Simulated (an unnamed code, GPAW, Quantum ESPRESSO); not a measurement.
# KRb3Cl4 (K on 25 % of the Rb sites, one arrangement): unfolded bands, part 5 of 8

Wanted: the spectral function A(k,E) of KRb3Cl4 (K on 25 % of the Rb sites, one arrangement) along the parent's path.

unnamed code, Quantum ESPRESSO 7.5 and GPAW 26.7.0; DFT, LDA, plane-wave PAW, default files, scalar-relativistic (the session's first sound run).

So far, gap on the k-mesh (eV): step 3 (effective bands, LDA) 5.22; step 4 (Quantum ESPRESSO: self-consistent run) 5.22.

The structure was built from a prototype and need not be the compound's stable phase.

### Step 6. Quantum ESPRESSO: bands

Level of this step: DFT, LDA, plane waves, ultrasoft GBRV pseudopotentials, scalar-relativistic (Quantum ESPRESSO).

The bands are solved at chosen points on the fixed potential, and their plane-wave coefficients give each state's weight in the small cell's zone.

bands.in reads:

```
&control
  calculation = 'bands'
  prefix = 'pes'
  outdir = './tmp'
  pseudo_dir = './pp'
  verbosity = 'high'
/
&system
  ibrav = 0
  nat = 16
  ntyp = 3
  ecutwfc = 40.0
  ecutrho = 200.0
  occupations = 'smearing'
  nbnd = 85
  smearing = 'fd'
  degauss = 0.00147
/
&electrons
  conv_thr = 9.6e-08
  mixing_beta = 0.5
  electron_maxstep = 120
  diago_full_acc = .true.
/
ATOMIC_SPECIES
K 39.0983 k_lda_v1.4.uspp.F.UPF
Rb 85.4678 rb_lda_v1.uspp.F.UPF
Cl 35.4500 cl_lda_v1.4.uspp.F.UPF
CELL_PARAMETERS angstrom
 7.427000000 0.000000000 0.000000000
 0.000000000 7.427000000 0.000000000
 0.000000000 0.000000000 7.427000000
ATOMIC_POSITIONS crystal
K -0.000000000 0.000000000 -0.000000000
K -0.000000000 0.000000000 0.500000000
Rb 0.000000000 0.500000000 0.000000000
Rb -0.000000000 0.500000000 0.500000000
Rb 0.500000000 -0.000000000 0.000000000
Rb 0.500000000 -0.000000000 0.500000000
Rb 0.500000000 0.500000000 0.000000000
Rb 0.500000000 0.500000000 0.500000000
Cl 0.245006804 0.245006804 0.250000000
Cl 0.245006804 0.245006804 0.750000000
Cl 0.245006804 0.754993196 0.250000000
Cl 0.245006804 0.754993196 0.750000000
Cl 0.754993196 0.245006804 0.250000000
Cl 0.754993196 0.245006804 0.750000000
Cl 0.754993196 0.754993196 0.250000000
Cl 0.754993196 0.754993196 0.750000000
K_POINTS crystal
39
 0.00000000 0.00000000 0.00000000 1
 0.00000000 0.16666667 0.00000000 1
 0.00000000 0.33333333 0.00000000 1
 0.00000000 0.50000000 0.00000000 1
 0.00000000 -0.33333333 0.00000000 1
 0.00000000 -0.16666667 0.00000000 1
 ! [... 31 more points ...]
 0.00000000 0.00000000 0.33333333 1
 0.00000000 0.00000000 0.16666667 1
```

The run is started by

```bash
$ OMP_NUM_THREADS=1 mpirun -n 8 pw.x -nk 8 -in bands.in > bands.out
```

The log of the run:

```text
[banner, memory and clock lines left out]
Program PWSCF v.7.5 starts

          URL

     Atomic positions and unit cell read from directory:
     ./tmp/pes.save/

     Found identity + (  0.0000  0.0000 -0.5000) symmetry
     This is a supercell, fractional translations are disabled
     Message from routine setup:
     using ibrav=0 with symmetry is DISCOURAGED, use correct ibrav instead

     G-vector sticks info

     bravais-lattice index     =            0
     lattice parameter (alat)  =      14.0350  a.u.
     unit-cell volume          =    2764.6291 (a.u.)^3
     number of atoms/cell      =           16
     number of atomic types    =            3
     number of electrons       =       128.00
     number of Kohn-Sham states=           85
     kinetic-energy cutoff     =      40.0000  Ry
     charge density cutoff     =     200.0000  Ry
     Exchange-correlation=  SLA  PZ   NOGX NOGC
                           (   1   1   0   0   0   0   0)

     celldm(1)=  14.034996  celldm(2)=   0.000000  celldm(3)=   0.000000
     celldm(4)=   0.000000  celldm(5)=   0.000000  celldm(6)=   0.000000

     crystal axes: (cart. coord. in units of alat)
               a(1) = (   1.000000   0.000000   0.000000 )
               a(2) = (   0.000000   1.000000   0.000000 )
               a(3) = (   0.000000   0.000000   1.000000 )

     reciprocal axes: (cart. coord. in units 2 pi/alat)
               b(1) = (  1.000000  0.000000  0.000000 )
               b(2) = (  0.000000  1.000000  0.000000 )
               b(3) = (  0.000000  0.000000  1.000000 )

     PseudoPot. # 1 for K  read from file:
     ./pp/k_lda_v1.4.uspp.F.UPF
     Pseudo is Ultrasoft + core correction, Zval =  9.0
     Generated by new atomic code, or converted to UPF format
     Using radial grid of  841 points,  6 beta functions with:
                l(1) =   0
                l(2) =   0
                l(3) =   1
                l(4) =   1
                l(5) =   2
                l(6) =   2
     Q(r) pseudized with  6 coefficients,  rinner =    1.500   1.500   1.500
                                                       1.500   1.500

     PseudoPot. # 2 for Rb read from file:
     ./pp/rb_lda_v1.uspp.F.UPF
     Pseudo is Ultrasoft + core correction, Zval =  9.0
     Generated by new atomic code, or converted to UPF format
     Using radial grid of  881 points,  6 beta functions with:
                l(1) =   0
                l(2) =   0
                l(3) =   1
                l(4) =   1
                l(5) =   2
                l(6) =   2
     Q(r) pseudized with  8 coefficients,  rinner =    1.900   1.900   1.900
                                                       1.900   1.900

     PseudoPot. # 3 for Cl read from file:
     ./pp/cl_lda_v1.4.uspp.F.UPF
     Pseudo is Ultrasoft + core correction, Zval =  7.0
     Generated by new atomic code, or converted to UPF format
     Using radial grid of  909 points,  6 beta functions with:
                l(1) =   0
                l(2) =   0
                l(3) =   1
                l(4) =   1
                l(5) =   2
                l(6) =   2
     Q(r) pseudized with  8 coefficients,  rinner =    1.300   1.300   1.300
                                                       1.300   1.300

     atomic species   valence    mass     pseudopotential
     K                 9.00    39.09830     K ( 1.00)
     Rb                9.00    85.46780     Rb( 1.00)
     Cl                7.00    35.45000     Cl( 1.00)

     16 Sym. Ops., with inversion, found

                                    s                        frac. trans.

      isym =  1     identity

 cryst.   s( 1) = (     1          0          0      )
                  (     0          1          0      )
                  (     0          0          1      )

 cart.    s( 1) = (  1.0000000  0.0000000  0.0000000 )
                  (  0.0000000  1.0000000  0.0000000 )
                  (  0.0000000  0.0000000  1.0000000 )

      isym =  2     180 deg rotation - cart. axis [0,0,1]

 cryst.   s( 2) = (    -1          0          0      )
                  (     0         -1          0      )
                  (     0          0          1      )

 cart.    s( 2) = ( -1.0000000  0.0000000  0.0000000 )
                  (  0.0000000 -1.0000000  0.0000000 )
                  (  0.0000000  0.0000000  1.0000000 )

      isym =  3     180 deg rotation - cart. axis [0,1,0]

 cryst.   s( 3) = (    -1          0          0      )
                  (     0          1          0      )
                  (     0          0         -1      )

 cart.    s( 3) = ( -1.0000000  0.0000000  0.0000000 )
                  (  0.0000000  1.0000000  0.0000000 )
                  (  0.0000000  0.0000000 -1.0000000 )

      isym =  4     180 deg rotation - cart. axis [1,0,0]

 cryst.   s( 4) = (     1          0          0      )
                  (     0         -1          0      )
                  (     0          0         -1      )

 cart.    s( 4) = (  1.0000000  0.0000000  0.0000000 )
                  (  0.0000000 -1.0000000  0.0000000 )
                  (  0.0000000  0.0000000 -1.0000000 )

      isym =  5     180 deg rotation - cart. axis [1,1,0]

 cryst.   s( 5) = (     0          1          0      )
[...]
cart.    s( 5) = (  0.0000000  1.0000000  0.0000000 )
[...]
isym =  6     180 deg rotation - cart. axis [1,-1,0]

 cryst.   s( 6) = (     0         -1          0      )
[...]
cart.    s( 6) = (  0.0000000 -1.0000000  0.0000000 )
[...]
isym =  7      90 deg rotation - cart. axis [0,0,-1]

 cryst.   s( 7) = (     0         -1          0      )
[...]
cart.    s( 7) = (  0.0000000  1.0000000  0.0000000 )
[...]
isym =  8      90 deg rotation - cart. axis [0,0,1]

 cryst.   s( 8) = (     0          1          0      )
[...]
cart.    s( 8) = (  0.0000000 -1.0000000  0.0000000 )
[...]
isym =  9     inversion

 cryst.   s( 9) = (    -1          0          0      )
[...]
cart.    s( 9) = ( -1.0000000  0.0000000  0.0000000 )
[...]
isym = 10     inv. 180 deg rotation - cart. axis [0,0,1]

 cryst.   s(10) = (     1          0          0      )
[...]
cart.    s(10) = (  1.0000000  0.0000000  0.0000000 )
[...]
isym = 11     inv. 180 deg rotation - cart. axis [0,1,0]

 cryst.   s(11) = (     1          0          0      )
[...]
cart.    s(11) = (  1.0000000  0.0000000  0.0000000 )
[...]
isym = 12     inv. 180 deg rotation - cart. axis [1,0,0]

[...]
Smooth grid:    94533 G-vectors     FFT dimensions: (  60,  60,  60)

     The potential is recalculated from file :
     ./tmp/pes.save/charge-density

     negative rho (up, down):  4.759E-01 0.000E+00
     Starting wfcs are  108 randomized atomic wfcs

     Band Structure Calculation
     Davidson diagonalization with overlap

     Computing kpt #:     1  of     5 on this pool

     Computing kpt #:     2  of     5 on this pool

     Computing kpt #:     3  of     5 on this pool

     Computing kpt #:     4  of     5 on this pool
     c_bands:  1 eigenvalues not converged

     Computing kpt #:     5  of     5 on this pool

     ethr =  7.50E-11,  avg # of iterations = 99.7

     End of band structure calculation

          k = 0.0000 0.0000 0.0000 ( 11753 PWs)   bands (ev):

   -23.6614 -23.6314 -20.6592 -20.5893 -20.4471 -20.4398 -20.3795 -20.3716
    -9.0806  -9.0759  -9.0759  -8.9311  -8.6230  -8.6230  -8.6209  -8.4216
    -7.4225  -7.3930  -7.3930  -7.2861  -7.2861  -7.1977  -5.1509  -5.1495
    -5.1234  -5.1234  -5.0468  -5.0468  -4.7260  -4.5545  -4.5545  -4.5403
    -4.5403  -4.4517  -4.3374  -4.3374  -4.2646  -4.2646  -4.2227  -4.2187
     1.6098   1.6442   1.6786   2.0059   2.0059   2.0102   2.5166   2.6433
     2.6433   2.6476   2.6476   2.7588   3.4042   3.4161   3.4161   3.4183
     3.4183   3.4351   3.6073   3.6181   3.6181   3.7062   3.7140   3.7273
     8.9478   9.4939   9.5125   9.5345   9.6986   9.7801  10.6131  10.6131
    10.6343  11.1240  11.1605  11.1974  12.3600  12.4044  12.4519  12.4519
    12.4647  12.4896  12.4981  12.4981  12.5078

          k = 0.0000 0.1667 0.0000 ( 11780 PWs)   bands (ev):

   -23.6614 -23.6314 -20.6578 -20.5882 -20.4476 -20.4410 -20.3797 -20.3727
    -9.0647  -9.0565  -9.0518  -8.9390  -8.6587  -8.6563  -8.6104  -8.4354
    -7.4137  -7.3927  -7.3882  -7.2846  -7.2769  -7.1979  -5.1504  -5.1209
    -5.1201  -5.0760  -5.0308  -5.0132  -4.7523  -4.5651  -4.5585  -4.5471
    -4.5439  -4.4484  -4.3895  -4.3460  -4.3246  -4.2651  -4.2252  -4.2200
     1.6898   1.7129   1.7722   2.0463   2.0518   2.0981   2.5169   2.5750
[...]
12.4279  12.4807  12.5140  12.5538  12.6110

          k = 0.0000 0.3333 0.0000 ( 11780 PWs)   bands (ev):

[...]
12.1817  12.4878  12.5783  12.5909  12.6001

          k = 0.0000 0.5000 0.0000 ( 11804 PWs)   bands (ev):

[...]
12.1453  12.4928  12.5814  12.5950  12.9257

          k = 0.0000-0.3333 0.0000 ( 11780 PWs)   bands (ev):

[...]
12.1817  12.4878  12.5783  12.5909  12.6001

          k = 0.0000-0.1667 0.0000 ( 11780 PWs)   bands (ev):

[...]
12.4279  12.4807  12.5140  12.5538  12.6110

          k = 0.1667 0.0000 0.0000 ( 11780 PWs)   bands (ev):

[...]
12.4279  12.4807  12.5140  12.5538  12.6110

          k = 0.3333 0.0000 0.0000 ( 11780 PWs)   bands (ev):

[...]
12.1817  12.4878  12.5783  12.5909  12.6001

          k = 0.5000 0.0000 0.0000 ( 11804 PWs)   bands (ev):

[...]
12.1453  12.4928  12.5814  12.5950  12.9261

          k =-0.3333 0.0000 0.0000 ( 11780 PWs)   bands (ev):

[...]
12.1817  12.4878  12.5783  12.5909  12.6001

          k =-0.1667 0.0000 0.0000 ( 11780 PWs)   bands (ev):

[...]
12.4279  12.4807  12.5140  12.5538  12.6110

          k =-0.1250-0.1250 0.0000 ( 11802 PWs)   bands (ev):

[...]
12.4681  12.4939  12.5437  12.5716  12.5765

          k =-0.2500-0.2500 0.0000 ( 11786 PWs)   bands (ev):

[...]
12.2241  12.3090  12.3856  12.5941  12.6871

          k =-0.3750-0.3750 0.0000 ( 11828 PWs)   bands (ev):

[...]
11.9716  12.1402  12.2068  12.2424  12.4371

          k = 0.5000 0.5000 0.0000 ( 11872 PWs)   bands (ev):

[...]
11.9657  11.9888  12.0047  12.0651  12.0651

          k = 0.3750 0.3750 0.0000 ( 11828 PWs)   bands (ev):

[...]
11.9716  12.1402  12.2068  12.2424  12.4371

          k = 0.2500 0.2500 0.0000 ( 11786 PWs)   bands (ev):

[...]
k = 0.1250 0.1250 0.0000 ( 11802 PWs)   bands (ev):

[...]
k = 0.1000 0.1000 0.1000 ( 11786 PWs)   bands (ev):

[...]
k = 0.2000 0.2000 0.2000 ( 11776 PWs)   bands (ev):

[...]
k = 0.3000 0.3000 0.3000 ( 11821 PWs)   bands (ev):

[...]
k = 0.4000 0.4000 0.4000 ( 11812 PWs)   bands (ev):

[...]
k = 0.5000 0.5000 0.5000 ( 11752 PWs)   bands (ev):

[...]
k =-0.4000-0.4000-0.4000 ( 11812 PWs)   bands (ev):

[...]
k =-0.3000-0.3000-0.3000 ( 11821 PWs)   bands (ev):

[...]
k =-0.2000-0.2000-0.2000 ( 11776 PWs)   bands (ev):

[...]
k =-0.1000-0.1000-0.1000 ( 11786 PWs)   bands (ev):

[...]
k =-0.1250 0.0000-0.1250 ( 11802 PWs)   bands (ev):

[...]
k =-0.2500 0.0000-0.2500 ( 11786 PWs)   bands (ev):

[...]
k =-0.3750 0.0000-0.3750 ( 11828 PWs)   bands (ev):

[...]
k = 0.5000 0.0000 0.5000 ( 11872 PWs)   bands (ev):

[...]
k = 0.3750 0.0000 0.3750 ( 11828 PWs)   bands (ev):

[...]
11.9842  12.1775  12.1944  12.2147  12.4896

          k = 0.2500 0.0000 0.2500 ( 11786 PWs)   bands (ev):

[...]
12.2485  12.3450  12.3671  12.5667  12.6871

          k = 0.1250 0.0000 0.1250 ( 11802 PWs)   bands (ev):

[...]
12.4487  12.5157  12.5295  12.5800  12.5812

          k = 0.0000 0.0000-0.1667 ( 11780 PWs)   bands (ev):

[...]
12.4221  12.5414  12.5630  12.5630  12.5717

          k = 0.0000 0.0000-0.3333 ( 11780 PWs)   bands (ev):

[...]
12.2633  12.5166  12.6233  12.6233  12.6869

          k = 0.0000 0.0000 0.5000 ( 11804 PWs)   bands (ev):

[...]
12.3646  12.3646  12.7416  12.7416  12.7416

          k = 0.0000 0.0000 0.3333 ( 11780 PWs)   bands (ev):

[...]
12.2633  12.5166  12.6233  12.6233  12.6869

          k = 0.0000 0.0000 0.1667 ( 11780 PWs)   bands (ev):

[...]
-7.4078  -7.3793  -7.3793  -7.2893  -7.2893  -7.2135  -5.1093  -5.1093
    -5.1043  -5.0963  -5.0437  -5.0437  -4.7034  -4.5599  -4.5599  -4.5453
    -4.5453  -4.4992  -4.3357  -4.3357  -4.2947  -4.2714  -4.2714  -4.2662
     1.6707   1.7486   1.7559   2.0486   2.0486   2.1024   2.4538   2.6007
     2.6007   2.6878   2.6878   2.6879   3.3500   3.3500   3.4230   3.4293
     3.4324   3.4324   3.4523   3.5671   3.6058   3.6058   3.6843   3.7062
     9.1569   9.5766   9.6618   9.7022   9.8937   9.9001  10.7069  10.7069
    10.8789  10.9424  11.1837  11.2028  11.9467  12.3049  12.3049  12.3489
    12.4221  12.5414  12.5630  12.5630  12.5717

     XML data file, pseudopotentials, collected wavefunctions

```

A(k,E), total over k along the path and E. Zero: valence-band maximum.

Ten even steps from '0' (0.0 eV⁻¹) to '9' (5.1 eV⁻¹), each cell a mean:
```
002232200222000220000001310200
002201233232000500000000000013
023000110215102200000000000020
241000022102526000000000000012
630000001000362000000000000001
310000000000131000000000000000
000000000000000000000000000000
000000000000000000000000000000
000000000000000000000000000000
000000000000000000000000000000
000000000000000000000000000000
000000000000000000000000000000
000000000000000000000000000000
000000000000000000000000000000
000000000000000000000000000000
000000000000000000000000000000
000000000000000000000000000000
853212333322584000000001100013
334565100125536620000025620020
010001334333000584100232000223
002000233430000017612640003664
001212100000000000499313168200
```
Columns: k along the path (Å⁻¹) from 0 to 6.40 (not evenly spaced); rows upwards: E (eV) from -1.93 to 7.63.

Peaks of A(k,E) at the labelled points: for each region the eleven nearest the zero at most, each over 6 % of that point's highest, and the highest may be left out; weight and spread sum the levels within three half widths or 0.3 eV, so near peaks share levels. Peaks of the spectral function:

```tsv
point	weight on	E (eV)	A (1/eV)	weight near the peak	rms spread of levels (eV)
Γ	total	-0.1	11.66	2.974	0.01
Γ	total	5.22	3.979	0.966	0
Γ	total	5.78	7.535	2.002	0.047
X	total	-0.3	7.772	2.002	0.019
X	total	7.44	3.295	0.995	0.037
M	total	-1.08	7.834	1.963	0
M	total	0	3.993	1.016	0.023
M	total	5.98	3.535	0.97	0.063
M	total	6.92	3.973	0.999	0
R	total	-1.72	11.83	2.988	0.002
```

Edge weights, by row:

```tsv
state (among the solved points)	E (eV)	k1	k2	k3	weight
valence top	0	0.5	0	0.5	0.496
valence top	0	0	0.5	0.5	0.496
conduction bottom	5.221	0	0	0	0.966
conduction bottom	5.221	0.5	0.5	0	0.028
```

Levels are drawn here with a half width of 0.08 eV, so heights of A(k,E) don't compare between steps with other widths.

[end of part 5 of 8]

[Logs are printed without paths, hosts, clocks, repeated set-up lines and the standing remarks that a program may print on its own settings, such as how far it seeks lower states.]

[Hosts, paths, dates, database ids (printed as entryN), source tags and the programs' standing remarks are cut or masked in the printed files.]

[Maps of the electrostatic potential energy from the unnamed code leave out the sawtooth potential of an applied field or a dipole correction, so their vacuum need not be flat; work functions include it.]
